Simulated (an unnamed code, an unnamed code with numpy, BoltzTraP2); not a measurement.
## SnO2 (invented, CdI2 type): Seebeck coefficient, 300 K against p-type doping, fitted and tested on a withheld row

System: SnO2 (invented, CdI2 type), 1 Sn and 2 O in the cell, space group P-3m1. Cell as run: a = 3.176, b = 3.176, c = 4.474 Å, angles 90.0, 90.0, 120.0°, 3 atoms. From the study “SnO2 (invented, CdI2 type): band edges, effective masses and transport”.

Method: DFT LDA, scalar-relativistic, plane waves, PAW (unnamed code). Settings shared by all rows: cutoff 420 eV. Semilocal functionals usually give gaps that are too small, and light masses that are too light along with them. Spin–orbit coupling is left out, which can shift and split bands of the heavier elements. The structure was built on a prototype and is not known to exist; its stability against other structures was not tested.

Boltzmann transport in rigid bands with a constant relaxation time, without phonon drag. Mean of the diagonal.

The table, with one value held back:

```csv
p-type doping (cm⁻³),"Seebeck coefficient, 300 K (μV/K)"
1.000e17,1027.3
1.000e18,828.8
3.000e18,734.2
1.000e19,630.5
3.000e19,?
1.000e20,433.3
3.000e20,341.3
1.000e21,246.3
```

Fit the rows given and predict the Seebeck coefficient, 300 K at p-type doping = 3.000e19 cm⁻³.

**Law.** For a non-degenerate semiconductor the Seebeck coefficient moves by (k/e) ln 10 = 198 μV/K for each decade of carriers, a straight line in log10 n. Only rows with |S| over 200 μV/K (a picked bound, near the onset of degeneracy) and past any maximum of |S| are used. In symbols, S = c0 + c1 log10 n, with Seebeck coefficient, 300 K in μV/K.

**Fit.** Least squares on 7 rows: the means are 19.1363 for log10 n and 605.957 for the value; the sums about the means are Sxx = 12.325 and Sxy = -2415.47. So c1 = Sxy/Sxx = -195.981 and c0 = 605.957 − c1 × 19.1363 = 4356.3.

```csv
p-type doping (cm⁻³),log10 n,computed,fit,computed − fit
1.000e17,17,1027.3,1024.62,2.68
1.000e18,18,828.8,828.64,0.16
3.000e18,18.477,734.2,735.16,-0.96
1.000e19,19,630.5,632.66,-2.16
1.000e20,20,433.3,436.68,-3.38
3.000e20,20.477,341.3,343.20,-1.90
1.000e21,21,246.3,240.70,5.60
```

The slope is -196 μV/K a decade, 99 % of the non-degenerate 198.

**Prediction.** At p-type doping = 3.000e19 cm⁻³, log10 n = 19.477, so the law predicts 539.18 μV/K. The computed value is 536.1 μV/K, 3.08 below the prediction (0.6 % of it). The row lies between fitted rows, so this is an interpolation. The miss is about equal to the rms residual of the fit, 2.91.

Measured cost of this study's runs, whether or not they are used above (unnamed code, LDA, SnO2, 3 atoms, cutoff 420 eV), all on 2 threads of Arm Neoverse V2, shared host:

| run | k-mesh | dense mesh | runs | wall time |
| --- | --- | --- | --- | --- |
| SCF | 6×6×4 | – | 1 | 0.64 s |
| cell relaxation | 9×9×4 | – | 1 | 13 s |
| cell relaxation | 12×12×6 | – | 2 | 7.5 to 9 s each |
| SCF, dense-mesh levels and bands, from a saved state | 12×12×6 | 18×18×10 | 1 | 5.2 s |
| SCF and states at listed k-points, from a saved state | 12×12×6 | – | 3 | 1.7 to 3.2 s each |

[Launcher and loader lines and one remark on files are left out of these logs.]

[Logs are printed without paths, hosts, clocks, repeated set-up lines and the standing remarks that a program may print on its own settings, such as how far it seeks lower states.]

[Hosts, paths, dates, database ids (printed as entryN), source tags and the programs' standing remarks are cut or masked in the printed files.]
